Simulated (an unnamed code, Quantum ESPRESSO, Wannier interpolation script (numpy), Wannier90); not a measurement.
**Turning the moments of free-standing square Nb monolayer, spacing 3.288 A**

Aim: see how the Hall vector of free-standing square Nb monolayer, spacing 3.288 A follows the direction of the moments.

Calculated with the unnamed code; PBE, plane waves, spinors with spin–orbit coupling; Wannier interpolation.

### 1. The starting structure

The cell holds 1 atom: 1 Nb. Its edges and angles: a = 3.288 Å, b = 3.288 Å, c = 14.000 Å, α = 90.0°, β = 90.0°, γ = 90.0°. model lattice. Vacuum lies along c.

 

### 2. The state with spin–orbit coupling, the unnamed code

Without spin–orbit coupling the anomalous Hall conductivity of a collinear magnet vanishes, so the run uses two-component states. It also sets the energy scale for the windows of the Wannier step. With the coupling on, the direction of the moments lowers the symmetry and decides which components may be finite. A path through the zone is solved too, as a test for the model.

Starting order: parallel moments, majority spin along (0.00, 0.00, 1.00).

Input file input.yaml:

```yaml
crystal:
  lattice:
    - [3.288, 0.0, 0.0]
    - [0.0, 3.288, 0.0]
    - [0.0, 0.0, 14.0]
  atoms:
    - { symbol: Nb, position: [0.0, 0.0, 0.5], spin: 1.0, spin_axis: [0.0, 0.0, 1.0] }
kpoints:
  mp_grid: { grid: [6, 6, 1] }
  band_path:
    path: [[0.0, 0.0, 0.0], [0.0, 0.5, 0.0], [0.5, 0.5, 0.0], [0.0, 0.0, 0.0]]
    npoints: 15
scf:
  occupations: { method: fermi_dirac, width: 0.05 }
  n_extra_bands: 15
  max_iter: 120
hamiltonian:
  xc: pbe
  pseudopotentials: { kind: nc_fr }
magnetization:
  noncollinear: true
  spin_orbit: true
basis:
  ecutwfc: 890.0
output:
  write_bands: true
  eigenvalues: true
checkpoint:
  write: ck
```

Started as:

```sh
dft run input.yaml --threads 2 --pin off --max-ram 6144MiB --backend cpu --events-out ev --progress --plain --runs-dir out
```

Numbers of over 12 decimals in the logs are rounded to 6 here.

The program printed:

```text
Warning: basis.ecutwfc = 890 eV is below the records' recommended 1115.666836 eV, and the density's cutoff is lower with it unless basis.ecutrho_ratio is high enough to keep the records' density cutoff: compare with a run at a higher cutoff
scf.n_extra_bands = 15 over 13 filled bands (N_el = 13.0): the run solves 28 bands
Engine: dft, aarch64-unknown-linux-gnu
Pseudopotentials: kind: nc_fr
[...]
k-point 0: bands = [... 9 lower, -4.0919, -3.0851, -2.3737, -2.0384, -0.7644, -0.6186, -0.5359, -0.4684, ... 11 higher]
  k-point 1: bands = [... 9 lower, -3.6036, -2.7774, -2.2066, -1.7390, -1.6380, -0.5288, -0.2735, -0.1575, ... 11 higher]
  k-point 2: bands = [... 9 lower, -2.6076, -2.4328, -2.0366, -1.5435, -0.8755, -0.7882, -0.4625, -0.4292, ... 11 higher]
  k-point 9: bands = [... 9 lower, -2.4226, -2.1909, -2.1246, -1.2504, -0.5180, -0.4878, 0.9645, 1.3909, ... 11 higher]
[key lines of the parts left out:]
SCF converged after 18 iterations
Magnetization: |M| = 2.6185 μB,  M = (-0.0000, -0.0000, +2.6185) μB
Free energy (F): -1690.548030 eV
Fermi energy:    -1.381491 eV
```

The job ended after 61 s (2 threads of Arm Neoverse V2, shared host; peak memory 0.9 GiB).

Numbers from this step:

| Quantity | Value |
| --- | --- |
| Fermi energy | -1.381 eV |
| magnetization | 2.619 μB |

The run ends ferromagnetic, in the typed pattern.

The cutoff lies under the one recommended for these potentials, to save time; total energies need not be converged at it.

### 3. Wannier functions

The dense sums are done on a tight-binding model made from this coarse mesh. The frozen window covers the Fermi energy, where the model has to be best; the outer window reaches high to give the trial orbitals states to project on.

Trial orbitals: Nb 5s, Nb 5p and Nb 4d (18 spinor functions). The windows are counted from the Fermi energy of the run before: outer to 38.0 eV above it, frozen to 3.0 eV.

input.yaml, the sections that differ from step 2:

```yaml
kpoints:
  mp_grid: { grid: [6, 6, 1] }
checkpoint:
  read: ck
  post_process_only: true
output:
  wannier:
    kmesh: [4, 4, 1]
    projections:
      - { species: Nb, l: s, shell: 5 }
      - { species: Nb, l: p, shell: 5 }
      - { species: Nb, l: d, shell: 4 }
    seedname: w
    disentanglement:
      window: [-5.1, 36.62]
      frozen_window: [-5.1, 1.62]
      conv_tol: 1.0e-07
      mix: 1.0
    minimise: true
    conv_tol: 1.0e-05
    max_iter: 1500
    write_tb: true
    ahc: { kmesh: [16, 16, 1], sigma_tolerance_s_per_cm: 25.0 }
# crystal, scf, hamiltonian, magnetization, basis: as in step 2
```

The program printed:

```text
[...]
Nb: the file doesn't list 5p, so it is added from the neutral free atom
[...]
Crystal: 1 atoms, lattice volume = 151.353 Å³
Basis set: ecut = 890 eV, 9061 PW (Γ)
Bands: 28, of which v1, the nominal top of the filled ones, is band 13 counted from 1 (12 counted from 0)
Symmetry: 8 space group operations + 8 with time reversal
[...]
k-points: 10 of 36 (time reversal used)
[...]
WARN: <dir> 46 periodic images of 46 elements of H(R) lie 4.88e-4 to 1.95e-3 Å beyond their element's nearest image, near the 9.77e-4 Å window within which an element is shared among its images; whether they share it moves the interpolated H(k) by 8.3e-2 eV (Frobenius norm, root mean square over the Brillouin zone); at the model's own mesh points H(k) does not change
[key lines of the parts left out:]
Magnetization: |M| = 2.6185 μB,  M = (-0.0000, +0.0000, +2.6185) μB
Free energy (F): -1690.548030 eV
Fermi energy:    -1.381491 eV
```

It took 7.2 min on 2 threads; peak memory 2.4 GiB; 14 min of CPU time.

This step gave:

```yaml
gauge_invariant_spread: 21.29 Å²
total_spread: 27.07 Å²
line_searches_of_the_spread: 75
subspace_iterations: 57
mean_miss_of_frozen_states_between_mesh_points: 0.03817 eV
```

The run warns that some states missed the solver's threshold; the test on the path below shows whether that reached the model.

### 4. Berry-phase sums

Now the model is summed over the zone. Several meshes show the convergence; the finer ones use the symmetry of the state to skip equivalent points.

A script picks the subspace from the projections, lowers the spread by a short descent, and takes spin and orbital operators from the orthonormalised projections. Pairs of states closer than 0.02 eV are damped in the spin and orbital sums (the key broadening serves the optics alone). Meshes are rounded to multiples of the Wannier mesh, and the results are averaged over the point group, which imposes its zeros and equalities. The tops of the windows are set anew from the energies on the Wannier mesh. The key l_leaves_out drops the listed p shells from the orbital operator. The cell holds 14.0 Å along the normal, vacuum included. Logs give S/cm of that cell; tables and results give the sheet's conductance, and components with a current or field along the normal have no meaning. The axis is that of the majority spin, which the programs print as a positive magnetization.

Input file berry.in:

```
seed = w
model = projections
fermi_energy = -1.38149
temperature = 200
threads = 2
electrons = 5
moments = -0.000 -0.000 1.345
meshes = 48 48 1  108 108 1  160 160 1
reduce_mesh = true
outer_window = -5.1 36.46
frozen_window = -5.1 1.62
subspace_iterations = 15
spread_steps = 150
start = atomic
l_leaves_out = 2  # p shells of the metals
broadening = 0.1
plane = -0.5 -0.5 -0.0  1 0 0  0 1 0
plane_points = 61
node_window = 0.2
node_mesh = 14
tight_binding_limit = true
bands_file = bands.tsv
path = 0 0 0  0 0.5 0  0.5 0.5 0  0 0 0
check_window = 1.5
```

Started as:

```sh
python berry.py berry.in
```

The program printed:

```text
Wannier interpolation of Berry-phase quantities

 bands 186, functions 18, k-points 16 (4 4 1), neighbours 6
 states in the outer window: 143 to 177; frozen: 9 to 14
 subspace: Omega_I = 20.9014 A^2 after 15 iterations; least singular value of the projections 8.95e-02; spread descent 150 steps; share on the trial orbitals 0.9461
 total spread 26.8047 A^2
   n      centre (A)                     spread (A^2)
   1    0.4515   -0.4450    6.5230     1.5154
   2   -0.5922   -0.5887    6.8498     1.3782
   3    0.3469   -0.4985    7.6248     1.6010
   4    0.0292   -0.0260    8.1307     1.7173
   5   -0.5490   -0.4433    6.3848     1.6339
   6    0.5905   -0.5833    6.8005     1.3819
[...]
sums are averaged over 16 operations of the point group (8 with time reversal)
 Fermi level of the model for 5 electrons at 200 K: -1.3781 eV (+3 meV from the typed one)

 bands on the path within 1.5 eV of the Fermi level: miss against the run's own, r.m.s. 34.2 meV, largest 173 meV (685 levels)
 model ready after 4 s

 anomalous Hall conductivity at the Fermi level (S/cm)
   mesh            T = 0: yz          zx          xy    |  T: yz          zx          xy       seconds   points summed
   48   48    1          0.0         0.0      -131.4  |         0.0         0.0      -155.5       0.7      2304
  108  108    1          0.0         0.0      -121.5  |         0.0         0.0      -150.0       0.6      1680
  160  160    1          0.0         0.0      -124.7  |         0.0         0.0      -147.8       1.1      3696
 mesh 48 48 1: spin Hall z:xy x:yz y:zx    -106.5      -0.6     -10.9; orbital     987.4    -207.4      84.0; Nernst   0.000   0.000   1.093
 mesh 108 108 1: spin Hall z:xy x:yz y:zx     -96.4      -0.5     -11.3; orbital     996.9    -207.9      88.9; Nernst   0.000   0.000   1.269
 mesh 160 160 1: spin Hall z:xy x:yz y:zx     -95.5      -0.5     -11.3; orbital     996.0    -208.0      86.1; Nernst   0.000   0.000   1.206
 without the off-diagonal position elements, mesh 108 108 1, at T:         0.0         0.0      -173.3
 largest part removed by the averaging on the shifted mesh 48 48 1 (noise of model and mesh): ahc 0, shc 4, ohc 88

 at the Fermi level, T = 200 K: states below 5.000, density of states 2.143 /eV a cell
 anomalous Nernst conductivity yz zx xy (A/(m K)):     0.000     0.000     1.206
 plasma energies xx yy zz (eV):    3.067    3.067    0.000
 spin moment of the model (muB):    0.000    0.000    2.610
 orbital moment about the atoms (muB):   0.0000   0.0000  -0.0701
 spin Hall conductivity ((hbar/e) S/cm); rows current, columns field
   x         0.0        0.0        0.0
             0.0        0.0       -0.5
             0.0       11.3        0.0
   y         0.0        0.0        0.5
             0.0        0.0        0.0
           -11.3        0.0        0.0
   z         0.0      -95.5        0.0
            95.5        0.0        0.0
             0.0        0.0        0.0
 orbital (atom-centred) Hall conductivity ((hbar/e) S/cm); rows current, columns field
   x         0.0        0.0        0.0
             0.0        0.0     -208.0
             0.0      -86.1        0.0
   y         0.0        0.0      208.0
             0.0        0.0        0.0
            86.1        0.0        0.0
   z         0.0      996.0        0.0
          -996.0        0.0        0.0
             0.0        0.0        0.0
[...]
curvature map on 61 x 61 points: largest |Omega| x y z (A^2)        1.3        0.6      136.8

 touching points of neighbouring bands within 0.2 eV: 0 found (0 s; the search isn't exhaustive)
    k (fractional)              lower band  E-EF (eV)  Chern number

 done after 8 s
```

Elapsed: 8.5 s, on 2 threads; peak memory 0.3 GiB.

The model follows the run's bands within 1.5 eV of the Fermi energy to 34 meV r.m.s. and 173 meV at worst, inside the 50 and 400 meV that were set as limits.

On the meshes from coarse to fine the Hall conductance at 200 K reads -0.562, -0.542 and -0.534 e²/h. The last step changes it by about 1 %, so at the Fermi energy the sum has settled for this model.

On the meshes from coarse to fine the spin Hall component z:xy at 200 K reads -0.385, -0.348 and -0.345 (hbar/e) e²/h. The last step changes it by under 1 %.

T = 200 K, mesh [160, 160, 1]. Table of anomalous Hall conductivity, xy by shift of the Fermi energy, zero at the neutral filling:

| shift of the Fermi energy (eV) | anomalous Hall conductivity, xy (e²/h) |
| --- | --- |
| -1.50 | 0.022 |
| -1.40 | 0.032 |
| -1.35 | 0.05 |
| -1.25 | 0.256 |
| -1.20 | 0.22 |
| -1.10 | 0.339 |
| -1.00 | 0.147 |
| -0.95 | 0.166 |
| -0.85 | 0.121 |
| -0.75 | 1.87 |
| -0.70 | 1.48 |
| -0.60 | 0.708 |
| -0.55 | 0.394 |
| -0.45 | -0.156 |
| -0.35 | 0.044 |
| -0.30 | 0.127 |
| -0.20 | 0.491 |
| -0.10 | -0.116 |
| -0.05 | -0.245 |
| 0.00 | -0.534 |
| 0.05 | -1.20 |
| 0.10 | -1.67 |
| 0.20 | 0.224 |
| 0.30 | -0.29 |
| 0.35 | -0.531 |
| 0.45 | -0.471 |
| 0.55 | -0.445 |
| 0.60 | -0.902 |
| 0.70 | -1.18 |
| 0.75 | -0.82 |
| 0.85 | -1.57 |
| 0.95 | -0.323 |
| 1.00 | 0.023 |
| 1.10 | -1.22 |
| 1.20 | -0.373 |
| 1.25 | -0.109 |
| 1.35 | -0.409 |
| 1.40 | -0.281 |
| 1.50 | -0.569 |

T = 200 K, mesh [160, 160, 1]. Table of spin Hall conductivity, z:xy by shift of the Fermi energy, zero at the neutral filling:

| shift of the Fermi energy (eV) | spin Hall conductivity, z:xy ((hbar/e) e²/h) |
| --- | --- |
| -1.50 | -0.01 |
| -1.40 | -0.014 |
| -1.35 | -0.022 |
| -1.25 | -0.106 |
| -1.20 | -0.12 |
| -1.10 | -0.269 |
| -1.00 | -0.17 |
| -0.95 | -0.189 |
| -0.85 | -0.333 |
| -0.75 | -1.13 |
| -0.70 | -0.827 |
| -0.60 | -0.362 |
| -0.55 | -0.258 |
| -0.45 | -0.146 |
| -0.35 | -0.177 |
| -0.30 | -0.225 |
| -0.20 | -0.312 |
| -0.10 | -0.184 |
| -0.05 | -0.228 |
| 0.00 | -0.345 |
| 0.05 | -0.655 |
| 0.10 | -0.894 |
| 0.20 | 0.028 |
| 0.30 | 0.557 |
| 0.35 | 0.352 |
| 0.45 | 0.087 |
| 0.55 | 0.325 |
| 0.60 | 0.473 |
| 0.70 | 0.776 |
| 0.75 | 0.548 |
| 0.85 | 0.563 |
| 0.95 | 0.313 |
| 1.00 | 0.154 |
| 1.10 | -0.298 |
| 1.20 | 0.053 |
| 1.25 | 0.065 |
| 1.35 | -0.011 |
| 1.40 | 0.016 |
| 1.50 | -0.023 |

### 5. The state with spin–orbit coupling, the unnamed code

The moments are set along another axis, and the chain is run anew.

Starting order: parallel moments, majority spin along (1.00, 0.00, 0.00).

input.yaml, the sections that differ from step 3:

```yaml
crystal:
  lattice:
    - [3.288, 0.0, 0.0]
    - [0.0, 3.288, 0.0]
    - [0.0, 0.0, 14.0]
  atoms:
    - { symbol: Nb, position: [0.0, 0.0, 0.5], spin: 1.0, spin_axis: [1.0, 0.0, 0.0] }
kpoints:
  mp_grid: { grid: [6, 6, 1] }
  band_path:
    path: [[0.0, 0.0, 0.0], [0.0, 0.5, 0.0], [0.5, 0.5, 0.0], [0.0, 0.0, 0.0]]
    npoints: 15
output:
  write_bands: true
  eigenvalues: true
checkpoint:
  write: ck
# scf, hamiltonian, magnetization, basis: as in step 3
```

Started as:

```sh
dft run input.yaml --threads 2 --pin off --max-ram 6144MiB --backend cpu --events-out ev --progress --plain --runs-dir out
```

The program printed:

```text
[...]
Crystal: 1 atoms, lattice volume = 151.353 Å³
Basis set: ecut = 890 eV, 9061 PW (Γ)
Bands: 28, of which v1, the nominal top of the filled ones, is band 13 counted from 1 (12 counted from 0)
Symmetry: 4 space group operations + 4 with time reversal
[...]
k-points: 16 of 36
Projection manifold: j_resolved (fully-relativistic pseudo-atomic orbitals)
[...]
k-point 0: bands = [... 9 lower, -4.0905, -3.0773, -2.3749, -2.0399, -0.7658, -0.5846, -0.5793, -0.4715, ... 11 higher]
  k-point 1: bands = [... 9 lower, -3.6020, -2.7704, -2.2093, -1.7307, -1.6492, -0.5323, -0.2867, -0.1444, ... 11 higher]
  k-point 2: bands = [... 9 lower, -2.6065, -2.4411, -2.0305, -1.5355, -0.8846, -0.7930, -0.4781, -0.4016, ... 11 higher]
  k-point 15: bands = [... 9 lower, -2.4155, -2.1669, -2.1601, -1.2339, -0.5172, -0.5033, 0.9638, 1.3977, ... 11 higher]
[key lines of the parts left out:]
SCF converged after 19 iterations
Magnetization: |M| = 2.6186 μB,  M = (+2.6186, -0.0000, -0.0000) μB
Free energy (F): -1690.546074 eV
Fermi energy:    -1.374257 eV
```

Run time: 80 s. Hardware: 2 threads; peak memory 0.94 GiB; 2.6 min of CPU time.

Read from the output:

```
Fermi energy  : -1.374 eV
magnetization : 2.619 μB
```

The run ends ferromagnetic, in the typed pattern.

[end of part 1 of 2]

[Logs and program files are shortened in this print: banners, set-up blocks, solver, clock and traceback lines can be left out without a mark of their own.]

[Logs are printed without paths, hosts, clocks, repeated set-up lines and the standing remarks that a program may print on its own settings, such as how far it seeks lower states.]

[Hosts, paths, dates, database ids (printed as entryN), source tags and the programs' standing remarks are cut or masked in the printed files.]

[Where a cell is said to come from a database of computed structures, the database is the Materials Project.]

[Lattice constants of own cells that a recipe calls measured were typed without a cited source.]

[This study's Quantum ESPRESSO runs used version 7.5.]
